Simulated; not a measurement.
# Quasiparticle gap of CF/CF (chair bilayer)

Aim: the quasiparticle gap of CF/CF (chair bilayer), starting from PBEsol.

Program: an electronic-structure code. Level of theory: PBEsol, then G0W0 on it, plane waves, PAW. Results are calculated unless marked as measured.

### Step 1. Set-up

The cell holds 8 atoms: 4 C and 4 F. Cell: a = 2.610 Å, b = 2.610 Å, c = 45.600 Å, α = 90.0°, β = 90.0°, γ = 120.0°. Regions: layer 1 (CF), 4 atoms (2 C and 2 F); layer 2 (CF), 4 atoms (2 C and 2 F). Vacuum lies along c.

The start is a generated structure, not a measured one. The Coulomb interaction is cut off across the vacuum.

### Step 2. Relaxing the structure

A relaxation at this level of theory: leftover forces would pass straight into the levels.

This step: DFT, PBEsol-D3(BJ), plane waves, PAW; PAW set soft_1.

input.yaml

```yaml
crystal:
  lattice:
    - [2.61, 0.0, 0.0]
    - [-1.305, 2.2603263039, 0.0]
    - [0.0, 0.0, 45.6]
  atoms:
    - { symbol: C, position: [0.3333333333, 0.6666666667, 0.4401315789] }
    - { symbol: C, position: [0.6666666667, 0.3333333333, 0.4291666667] }
    - { symbol: F, position: [0.3333333333, 0.6666666667, 0.4703947368] }
    - { symbol: F, position: [0.6666666667, 0.3333333333, 0.3989035087] }
    - { symbol: C, position: [0.3333333333, 0.6666666667, 0.5708333333] }
    - { symbol: C, position: [0.6666666667, 0.3333333333, 0.5598684211] }
    - { symbol: F, position: [0.3333333333, 0.6666666667, 0.6010964913] }
    - { symbol: F, position: [0.6666666667, 0.3333333333, 0.5296052632] }
  periodic: [true, true, false]
kpoints:
  mp_grid: { grid: [9, 9, 1] }
hamiltonian:
  xc: pbesol
  dispersion: d3bj
  pseudopotentials: { kind: paw, paw: { folder: soft_1 }, xc_functional: pbe }
scf:
  occupations: { method: fermi_dirac, width: 0.02 }
relax:
  f_tol: 0.01
  max_steps: 100
  cell: {}
output:
  write_density: true
  write_potential: true
  elf: true
  volumetric_format: npy
```

On the command line:

```sh
$ dft run input.yaml --threads 4 --pin off --max-ram 17510MiB --backend cpu --events-out ev --progress --plain --runs-dir out
```

Numbers of over 12 decimals in the logs are rounded to 6 here.

What it wrote:

```text
Engine: dft, aarch64-unknown-linux-gnu
Pseudopotentials: kind: paw
Pseudopotential: C, paw, valence charge 4, recommended cutoff 420 eV (normal), soft_1/C.paw
Pseudopotential: F, paw, valence charge 7, recommended cutoff 420 eV (normal), soft_1/F.paw
Functional definition: PBEsol
  exchange = pbesol_x
  correlation = pbesol_c
Crystal: 8 atoms, lattice volume = 269.015 Å³
Basis set: ecut = 420 eV, 5391 PW (Γ), exchange–correlation on 36×36×640 points (8 copies of the dense FFT grid, shifted against one another)
Bands: 30, of which v1, the nominal top of the filled ones, is band 22 counted from 1 (21 counted from 0)
Symmetry: 12 space group operations
Space group: P-3m1 (ITA 164), of the structure as read, at distance tolerance 6.5e-5 Å
k-points: 12 of 81
Non-local potential: C, projectors of the file, l = 0: 2, l = 1: 2, l = 2: 1
Non-local potential: F, projectors of the file, l = 0: 2, l = 1: 2, l = 2: 1
PAW form: soft (Blöchl's): semilocal exchange-correlation on the pseudo side does not see the compensation charge
PAW frozen core: C, regenerated for the run's functional, and the local potential with it (the file was generated under x = pbe(κ = 0.804, μ = 0.219515), c = pbe(β = 0.066725))
PAW frozen core: F, regenerated for the run's functional, and the local potential with it (the file was generated under x = pbe(κ = 0.804, μ = 0.219515), c = pbe(β = 0.066725))
PAW one-centre angular grid: C, 110 points (default); XC on 64 Gauss nodes
PAW one-centre angular grid: F, 110 points (default); XC on 64 Gauss nodes
Initial density: superposition of atomic densities (neutral atoms: chi_scale 0, normalization atom)
Initial wavefunctions: pseudopotential atomic-orbital guess
Functional: x = pbesol(κ = 0.804, μ = 0.123457), c = pbesol(β = 0.046)
SCF iter   1: F=—  HF=-4186.275514 eV  |F-HF|=—  |Δ(HF+E_count)|=         —  Δρ=6.16e-2  dr2=4.44e0  ethr=3.10e-3  ⟨swp⟩=11.7  Hψ=2522  notcnv=0
preconditioner: auto → Resta (q_TF=auto, 2.018 Å⁻¹)  ε∞=1.7  [insulator: Δε(μ)=3.477 eV  Ē_g=18.574 eV  σ=0.020 eV  W_gap=1.00  n_scr=28 (ndim 8)  ℏωp=15.0 eV  f_vac=0.738  D(μ)=0.00/eV (n_scr^D=0)  ε∞_Penn≈1.7  vacuum switching on, ρ_ref=2.5e-2 e/Å³]
SCF iter   2: F=—  HF=-4185.092221 eV  |F-HF|=—  |Δ(HF+E_count)|=    1.18e0  Δρ=2.92e-2  dr2=8.15e-1  ethr=3.10e-3  ⟨swp⟩=2.7  Hψ=791  notcnv=0  defer=38
SCF iter   3: F=—  HF=-4184.924367 eV  |F-HF|=—  |Δ(HF+E_count)|=   1.68e-1  Δρ=1.17e-2  dr2=2.22e-1  ethr=1.85e-3  ⟨swp⟩=3.8  Hψ=835  notcnv=0  defer=40
SCF iter   4: F=—  HF=-4184.878135 eV  |F-HF|=—  |Δ(HF+E_count)|=   4.62e-2  Δρ=1.46e-3  dr2=2.25e-3  ethr=5.05e-4  ⟨swp⟩=3.3  Hψ=791  notcnv=0  defer=40
SCF iter   5: F=—  HF=-4184.878212 eV  |F-HF|=—  |Δ(HF+E_count)|=   7.77e-5  Δρ=3.05e-4  dr2=1.94e-4  ethr=5.12e-6  ⟨swp⟩=3.6  Hψ=974  notcnv=0  defer=40
SCF iter   6: F=—  HF=-4184.878209 eV  |F-HF|=—  |Δ(HF+E_count)|=   3.75e-6  Δρ=1.95e-4  dr2=1.23e-4  ethr=4.40e-7  ⟨swp⟩=3.2  Hψ=719  notcnv=0  defer=40
SCF iter   7: F=—  HF=-4184.878191 eV  |F-HF|=—  |Δ(HF+E_count)|=   1.80e-5  Δρ=5.45e-5  dr2=7.33e-6  ethr=2.79e-7  ⟨swp⟩=2.7  Hψ=477  notcnv=0  defer=40
SCF iter   8: F=—  HF=-4184.878273 eV  |F-HF|=—  |Δ(HF+E_count)|=   8.23e-5  Δρ=1.46e-5  dr2=3.46e-7  ethr=1.67e-8  ⟨swp⟩=3.1  Hψ=727  notcnv=0  defer=40
SCF iter   9: F=-4184.878273 eV  HF=-4184.878273 eV  |F-HF|=4.69e-9  |Δ(HF+E_count)|=   3.42e-8  Δρ=5.94e-6  dr2=3.52e-8  ethr=2.27e-10  ⟨swp⟩=13.5  Hψ=3280  notcnv=0
SCF 1 converged in 9 iterations: F = -4184.878273 eV  dr2 = 3.52e-8
  greatest PAW one-centre occupation: 0.933 electrons in one spin orbital (limit 2), on the F atom at site 7 (counted from 0), in its partial waves of l = 0
relax step   1: F+E_penalty+E_count = -4184.87827283 eV  Δ(F+E_penalty+E_count) = +0.000e0 eV  max|allowed force component| = 7.384e-1 eV/Å  Δτ_max = 0.0000 Å  P = -6.776 N/m  Ω = 269.015 Å³  fix = [c, alpha, beta]  reactions: c -0.000 N/m  (9 SCF iters, dr2 threshold 1.00e-7 eV, accepted)
[... from here on, the SCF cycles and remarks between the steps are left out ...]
relax step   2: F+E_penalty+E_count = -4184.93335183 eV  Δ(F+E_penalty+E_count) = -5.508e-2 eV  max|allowed force component| = 2.570e-1 eV/Å  Δτ_max = 0.0316 Å  P = -3.026 N/m  Ω = 265.444 Å³  energy of the carried Pulay correction = +4.512e-3 eV  fix = [c, alpha, beta]  reactions: c -0.000 N/m  (6 SCF iters, dr2 threshold 8.00e-7 eV, accepted)
relax step   3: F+E_penalty+E_count = -4184.94660429 eV  Δ(F+E_penalty+E_count) = -1.325e-2 eV  max|allowed force component| = 1.810e-2 eV/Å  Δτ_max = 0.0246 Å  P = +0.576 N/m  Ω = 262.096 Å³  energy of the carried Pulay correction = +8.798e-3 eV  fix = [c, alpha, beta]  reactions: c +0.000 N/m  (7 SCF iters, dr2 threshold 8.00e-7 eV, accepted)
relax step   4: F+E_penalty+E_count = -4184.94613915 eV  Δ(F+E_penalty+E_count) = +4.651e-4 eV  max|allowed force component| = 1.322e-2 eV/Å  Δτ_max = 0.0056 Å  P = -0.015 N/m  Ω = 262.664 Å³  energy of the carried Pulay correction = +8.067e-3 eV  fix = [c, alpha, beta]  reactions: c -0.000 N/m  (6 SCF iters, dr2 threshold 2.24e-7 eV, accepted)
relax step   5: F+E_penalty+E_count = -4184.94618252 eV  Δ(F+E_penalty+E_count) = -4.337e-5 eV  max|allowed force component| = 3.649e-3 eV/Å  Δτ_max = 0.0024 Å  P = -0.001 N/m  Ω = 262.644 Å³  energy of the carried Pulay correction = +8.093e-3 eV  fix = [c, alpha, beta]  reactions: c -0.000 N/m  (6 SCF iters, dr2 threshold 1.09e-8 eV, accepted)
relax step   6: F+E_penalty+E_count = -4184.93952175 eV  Δ(F+E_penalty+E_count) = +6.661e-3 eV  max|allowed force component| = 3.313e-3 eV/Å  Δτ_max = 0.0000 Å  P = -0.307 N/m  Ω = 262.644 Å³  fix = [c, alpha, beta]  reactions: c -0.000 N/m  stress off target by 3.07e-1 N/m on what of the cell is left free  SCF on the basis re-selected at this cell (its energy is not comparable with the rows above)  (7 SCF iters)
relax step   7: F+E_penalty+E_count = -4184.93995441 eV  Δ(F+E_penalty+E_count) = -4.327e-4 eV  max|allowed force component| = 1.174e-2 eV/Å  Δτ_max = 0.0048 Å  P = +0.012 N/m  Ω = 262.348 Å³  energy of the carried Pulay correction = +3.710e-4 eV  fix = [c, alpha, beta]  reactions: c +0.000 N/m  (6 SCF iters, dr2 threshold 6.36e-8 eV, accepted)
relax step   8: F+E_penalty+E_count = -4184.93994647 eV  Δ(F+E_penalty+E_count) = +7.939e-6 eV  max|allowed force component| = 1.009e-4 eV/Å  Δτ_max = 0.0008 Å  P = +0.000 N/m  Ω = 262.357 Å³  energy of the carried Pulay correction = +3.591e-4 eV  fix = [c, alpha, beta]  reactions: c +0.000 N/m  (6 SCF iters, dr2 threshold 8.61e-9 eV, accepted)
relax step   9: F+E_penalty+E_count = -4184.93963095 eV  Δ(F+E_penalty+E_count) = +3.155e-4 eV  max|allowed force component| = 1.286e-4 eV/Å  Δτ_max = 0.0000 Å  P = -0.006 N/m  Ω = 262.357 Å³  fix = [c, alpha, beta]  reactions: c -0.000 N/m  stress off target by 5.79e-3 N/m on what of the cell is left free  SCF on the basis re-selected at this cell (its energy is not comparable with the rows above)  (6 SCF iters)
basis re-selected at this cell: Δ(F+E_penalty+E_count) = +3.155e-4 eV, ΔP = -0.006 N/m vs the last step (what re-selecting the basis moved, of the pressure what is left beyond the Pulay correction that the steps carried, after the strain that the cell walked since its last selection, with what the two solves' SCF thresholds leave and, on support functions, any second-order correction that the steps lacked; it is no m [...]
WARN: The output density's exchange-correlation potential varies sharply where the density is thin. Do not read a vacuum level from v_tot or v_xc, or from such a field of the output density. On a cell that repeats whose density bears no net charge and no dipole along the vacuum's axis use v_es (v_loc + v_h of the components); under efield.dipole_correction with no amplitude use v_es + v_field, which holds any externa [...]
SCF converged after 6 iterations
Free energy (F): -4184.939631 eV
Harris-Foulkes:  -4184.939631 eV  (|F-HF|=1.16e-10)
Internal energy: -4184.939631 eV  (E = F + TS)
E sigma→0 (E₀):  -4184.939631 eV
Fermi energy:    -6.080663 eV
--- Per-component energies (eV) ---
  E_band       = -766.015486
  E_kinetic    = 1138.645314
  E_local      = -236652.416723  (includes V_loc(G=0)·N_el)
  E_nonlocal   = 441.848329
  E_hartree    = 117622.591352
  E_xc         = -487.863596
  E_vxc        = -619.635255  (∫ρ·V_xc dr)
  E_paw        = -1174.958496  (= ΣΔE_a)
  E_vpaw       = -319.642690  (= ΣTr[D̂ρ^β])
  E_aug_tail   = 0.002759  (compensation charges beyond the density's cutoff)
  E_ewald      = 114927.343916
  E_disp       = -0.386658  (pairwise vdW)
  E_core_change = 0.254173  (= ΣΔE_core)
  E_smearing   = -0.000000  (= −TS)
  E_closure    = 0.000000  (closes the sum)
  Σ components = -4184.939631   (vs F -4184.939631, Δ=0.00e0)
--- Forces (eV/Å), atoms counted from 1 ---
  atom   1  C     -0.00000000    -0.00000000    -0.00001317
  atom   2  C     -0.00000000     0.00000000    -0.00005971
  atom   3  F      0.00000000     0.00000000    -0.00001520
  atom   4  F     -0.00000000    -0.00000000     0.00012862
  atom   5  C     -0.00000000    -0.00000000     0.00005971
  atom   6  C      0.00000000     0.00000000     0.00001317
  atom   7  F      0.00000000     0.00000000    -0.00012862
  atom   8  F     -0.00000000    -0.00000000     0.00001520
  max |Σ_I F_I| component: 7.63e-17 eV/Å
--- 2D stress c σ (N/m, compression-positive) ---
       -0.005794       0.000000      -0.000000
        0.000000      -0.005794       0.000000
       -0.000000       0.000000      -0.000000
  P = ½ c Tr σ = -0.0058 N/m
--- Band table (eV; the first three rows and the last of 12) ---
  k-point 0: bands = [... 18 lower, -7.5770, -7.5770, -7.5698, -7.5698, -4.6160, -4.3302, -0.1663, -0.1572, ... 4 higher]
  k-point 1: bands = [... 18 lower, -8.3587, -8.3507, -7.8681, -7.8577, -4.0003, -3.7218, -0.0820 (-0.0820°), -0.0502 (-0.0502°), ... 4 higher]
  k-point 2: bands = [... 18 lower, -9.7958, -9.7682, -8.4016, -8.3840, -3.0787, -2.8948, 0.1527 (0.1528°), 0.2960 (0.2961°), ... 4 higher]
  k-point 11: bands = [... 18 lower, -11.3440, -11.3440, -10.7654, -10.6859, 1.3839, 1.3839, 1.4447, 1.4447, ... 4 higher]
  ° read free of the cell's end (the report's vacuum.weakly_bound_levels)
--- Relaxed structure (7 steps of the walk, 7 accepted, 2 SCFs on fresh bases) ---
  F+E_penalty+E_count = -4184.93963095 eV   max|allowed force component| = 1.286e-4 eV/Å   (the final SCF, on the basis selected at the relaxed cell)
  cell:  # Å, volume = 262.3574 Å³
    - [2.577502, 0.0, 0]
    - [-1.288751, 2.232182, 0]
    - [0, 0, 45.6]
  atoms:
    - { symbol: C, position: [0.333333, 0.666667, 0.441101] }
    - { symbol: C, position: [0.666667, 0.333333, 0.430284] }
    - { symbol: F, position: [0.333333, 0.666667, 0.470996] }
    - { symbol: F, position: [0.666667, 0.333333, 0.400383] }
    - { symbol: C, position: [0.333333, 0.666667, 0.569716] }
    - { symbol: C, position: [0.666667, 0.333333, 0.558899] }
    - { symbol: F, position: [0.333333, 0.666667, 0.599617] }
    - { symbol: F, position: [0.666667, 0.333333, 0.529004] }
```

It took 12 s on 4 threads of Arm Neoverse V2, shared host; peak memory 0.6 GiB.

The steps of the relaxation:

| step | energy less that of the first step (eV) | largest force component (eV/Å) | volume (Å³) |
| --- | --- | --- | --- |
| 1 | 0.0000 | 0.7384 | 269.01 |
| 2 | -0.0551 | 0.2570 | 265.44 |
| 3 | -0.0683 | 0.0181 | 262.10 |
| 4 | -0.0679 | 0.0132 | 262.66 |
| 5 | -0.0679 | 0.0036 | 262.64 |
| 6* | -0.0612 | 0.0033 | 262.64 |
| 7 | -0.0617 | 0.0117 | 262.35 |
| 8 | -0.0617 | 0.0001 | 262.36 |
| 9* | -0.0614 | 0.0001 | 262.36 |

Relaxation steps marked * repeat the geometry before them on a plane-wave basis chosen anew for their cell, so energy and pressure can jump there.

Forces are held to the 12 operations that the run works with; a distortion that breaks them can't arise in this run.

| cell as run | before | after | change |
| --- | --- | --- | --- |
| a (Å) | 2.610 | 2.578 | -1.2 % |
| b (Å) | 2.610 | 2.578 | -1.2 % |

The atoms that moved most (Å, along periodic axes as changes of fractional coordinates times the final cell, across vacuum about the mean position):

| atom | dx | dy | dz | length |
| --- | --- | --- | --- | --- |
| F7 | 0.000 | 0.000 | -0.067 | 0.067 |
| F4 | 0.000 | 0.000 | 0.067 | 0.067 |
| C2 | 0.000 | 0.000 | 0.051 | 0.051 |
| C5 | 0.000 | 0.000 | -0.051 | 0.051 |
| C1 | 0.000 | 0.000 | 0.044 | 0.044 |
| C6 | 0.000 | 0.000 | -0.044 | 0.044 |
| F3 | 0.000 | 0.000 | 0.027 | 0.027 |
| F8 | 0.000 | 0.000 | -0.027 | 0.027 |

### Step 3. The PBEsol band structure

Levels along a band path, at the cheap level, show where the edges lie and whether the meshes to come will hold them.

This step: DFT, PBEsol, plane waves, PAW; PAW set soft_1.

The cell differs from the one that the last finished run ended in (c 45.600 → 41.400 Å).

input.yaml

```yaml
crystal:
  lattice:
    - [2.5775015636, 0.0, 0.0]
    - [-1.2887507818, 2.2321818324, 0.0]
    - [0.0, 0.0, 41.4]
  atoms:
    - { symbol: C, position: [0.3333333333, 0.6666666667, 0.4351258358] }
    - { symbol: C, position: [0.6666666667, 0.3333333333, 0.4232116467] }
    - { symbol: F, position: [0.3333333333, 0.6666666667, 0.4680534723] }
    - { symbol: F, position: [0.6666666667, 0.3333333333, 0.3902764968] }
    - { symbol: C, position: [0.3333333333, 0.6666666667, 0.5767883533] }
    - { symbol: C, position: [0.6666666667, 0.3333333333, 0.5648741642] }
    - { symbol: F, position: [0.3333333333, 0.6666666667, 0.6097235032] }
    - { symbol: F, position: [0.6666666667, 0.3333333333, 0.5319465277] }
  periodic: [true, true, false]
kpoints:
  mp_grid: { grid: [9, 9, 1] }
  band_path:
    path:
      - [0, 0, 0]
      - [0.5, 0, 0]
      - [0.3333333333333, 0.3333333333333, 0]
      - [0, 0, 0]
    npoints: 10
hamiltonian:
  xc: pbesol
  pseudopotentials: { kind: paw, paw: { folder: soft_1 }, xc_functional: pbe }
scf:
  occupations: { method: fermi_dirac, width: 0.02 }
  n_extra_bands: 6
output:
  eigenvalues: true
  forces: true
  stress: true
  write_density: true
  write_potential: true
  elf: true
  volumetric_format: npy
```

What it wrote:

```text
[...]
Crystal: 8 atoms, lattice volume = 238.193 Å³
Basis set: ecut = 420 eV, 4765 PW (Γ), exchange–correlation on 36×36×576 points (8 copies of the dense FFT grid, shifted against one another)
Bands: 28, of which v1, the nominal top of the filled ones, is band 22 counted from 1 (21 counted from 0)
Symmetry: 12 space group operations
[...]
k-points: 12 of 81
[...]
SCF iter   1: F=—  HF=-4186.014452 eV  |F-HF|=—  |Δ(HF+E_count)|=         —  Δρ=6.63e-2  dr2=4.53e0  ethr=3.10e-3  ⟨swp⟩=11.5  Hψ=2433  notcnv=0
[...]
SCF iter   9: F=-4184.552895 eV  HF=-4184.552895 eV  |F-HF|=4.03e-9  |Δ(HF+E_count)|=   2.33e-7  Δρ=4.97e-6  dr2=3.89e-8  ethr=2.27e-10  ⟨swp⟩=26.2  Hψ=3942  notcnv=0
SCF 1 converged in 9 iterations: F = -4184.552895 eV  dr2 = 3.89e-8
[...]
NSCF: frozen V_eff on 31 k-points
[...]
SCF converged after 9 iterations
Free energy (F): -4184.552895 eV
[...]
Internal energy: -4184.552895 eV  (E = F + TS)
E sigma→0 (E₀):  -4184.552895 eV
Fermi energy:    -6.080768 eV
[...]
--- Forces (eV/Å), atoms counted from 1 ---
  atom   1  C      0.00000000    -0.00000000    -0.00954116
  atom   2  C      0.00000000     0.00000000    -0.01071957
  atom   3  F      0.00000000     0.00000000    -0.00385014
  atom   4  F     -0.00000000    -0.00000000    -0.01134022
  atom   5  C     -0.00000000    -0.00000000     0.01071957
  atom   6  C     -0.00000000     0.00000000     0.00954116
  atom   7  F      0.00000000     0.00000000     0.01134022
  atom   8  F      0.00000000    -0.00000000     0.00385014
  max |Σ_I F_I| component: 5.64e-18 eV/Å
--- 2D stress c σ (N/m, compression-positive) ---
        1.091232      -0.000000       0.000000
        0.000000       1.091232       0.000000
        0.000000       0.000000       0.000000
  P = ½ c Tr σ = 1.0912 N/m
--- Band table (eV; the first three rows and the last of 12) ---
  k-point 0: bands = [... 18 lower, -7.5771, -7.5771, -7.5699, -7.5699, -4.6161, -4.3303, -0.1577, -0.1481, ... 2 higher]
  k-point 1: bands = [... 18 lower, -8.3588, -8.3508, -7.8683, -7.8578, -4.0005, -3.7220, -0.0819 (-0.0822°), -0.0500 (-0.0504°), ... 2 higher]
  k-point 2: bands = [... 18 lower, -9.7959, -9.7683, -8.4018, -8.3842, -3.0789, -2.8949, 0.1526 (0.1526°), 0.2959 (0.2959°), ... 2 higher]
  k-point 11: bands = [... 18 lower, -11.3442, -11.3442, -10.7655, -10.6860, 1.3836, 1.3836, 1.4446, 1.4446, ... 2 higher]
  ° read free of the cell's end (the report's vacuum.weakly_bound_levels)
```

Elapsed: 2.8 s, on 4 threads; peak memory 0.56 GiB; 10 s of CPU time.

This step gave:

```yaml
filled_bands: 22
gap: 2.954 eV
valence_top_at: Γ
conduction_bottom_at: Γ
least_direct_gap: 2.954 eV
cell_height: 41.4 Å
thickness_between_outer_atoms: 9.085 Å
ionisation_potential_top_face: 7.569 eV
electron_affinity_top_face: 4.616 eV
```

The gap is direct, at Γ.

Electronic bands along the path, in eV, zero at the top of the highest nominally filled band:

| point | band 19 | band 20 | band 21 | band 22 | band 23 | band 24 | band 25 | band 26 |
| --- | --- | --- | --- | --- | --- | --- | --- | --- |
| Γ | -0.01 | -0.01 | 0.00 | 0.00 | 2.95 | 3.24 | 7.41 | 7.42 |
| halfway | -2.58 | -2.54 | -0.95 | -0.94 | 4.67 | 4.82 | 7.82 | 7.99 |
| M | -3.73 | -3.70 | -1.51 | -1.48 | 5.33 | 5.36 | 8.80 | 8.88 |
| halfway | -3.89 | -3.82 | -2.31 | -2.27 | 7.31 | 7.35 | 9.05 | 9.23 |
| K | -3.77 | -3.77 | -3.20 | -3.12 | 8.95 | 8.95 | 9.01 | 9.01 |
| halfway | -2.60 | -2.57 | -1.61 | -1.58 | 5.52 | 5.69 | 8.84 | 8.90 |
| Γ | -0.01 | -0.01 | 0.00 | 0.00 | 2.95 | 3.24 | 7.42 | 7.42 |

Electrostatic potential energy in the ca plane at fractional y = 0.333, with atoms of C and F within 0.2 Å of it. With pseudopotentials it is smooth inside the atoms' cores, unlike the true potential.

Values in eV, 5 rows by 16 columns, each cell a mean:
```
  0   0   0   0   0   0  -3 -30 -30 -18  -3   0  -6 -29 -33 -13
  0   0   0   0   0   0  -8 -51 -48 -28  -3   0 -14 -50 -51 -21
  0   0   0   0   0   0  -3 -27 -29 -17  -3   0  -5 -27 -31 -13
  0   0   0   0   0   0   0  -3  -9 -13  -7  -1   0  -3 -10 -12
  0   0   0   0   0   0   0  -3  -9 -13  -6  -1   0  -3 -10 -12
```
Columns run along c (16.0 Å, from fractional 0.21 to 0.60 of the cell; values clipped at the 3rd and 97th percentile), rows up along a (2.6 Å). Atoms in or near the plane, at fractional coordinates: C at (0.42, 0.67), F at (0.39, 0.67), C at (0.56, 0.67), F at (0.53, 0.67).

ELF in the ca plane at fractional y = 0.333, with atoms of C and F within 0.2 Å of it. It is the smooth field of the valence electrons, not physical close to the nuclei.

Ten even steps from '0' (0.00) to '9' (0.82), each cell a mean:
```
00000000000000000279984699511320006998469961
00000000000000000389887446400000017988844651
00000000000000000389678214400000027977930441
00000000000000000379986568500110017998756751
00000000000000000269973699513441005897359961
00000000000000000013321488426873001332147852
00000000000000000000000367437984000000036742
00000000000000000024531588425873001453148852
```
Columns run along c (16.0 Å, from fractional 0.21 to 0.60 of the cell), rows up along a (2.6 Å). Atoms in or near the plane, at fractional coordinates: C at (0.42, 0.67), F at (0.39, 0.67), C at (0.56, 0.67), F at (0.53, 0.67).

(Continued in part 2 of 2.)

[Paths, hosts, dates, memory and timing lines, banners, echoed tables and standing remarks are left out of the program output.]

[Logs are printed without paths, hosts, clocks, repeated set-up lines and the standing remarks that a program may print on its own settings, such as how far it seeks lower states.]

[Runs of the session that timed out or met a known fault of the program may be left out.]

[Cells called generated may have been cut or substituted from an entry of the Crystallography Open Database or the Materials Project.]

[Hosts, paths, dates, database ids (printed as entryN), source tags and the programs' standing remarks are cut or masked in the printed files.]
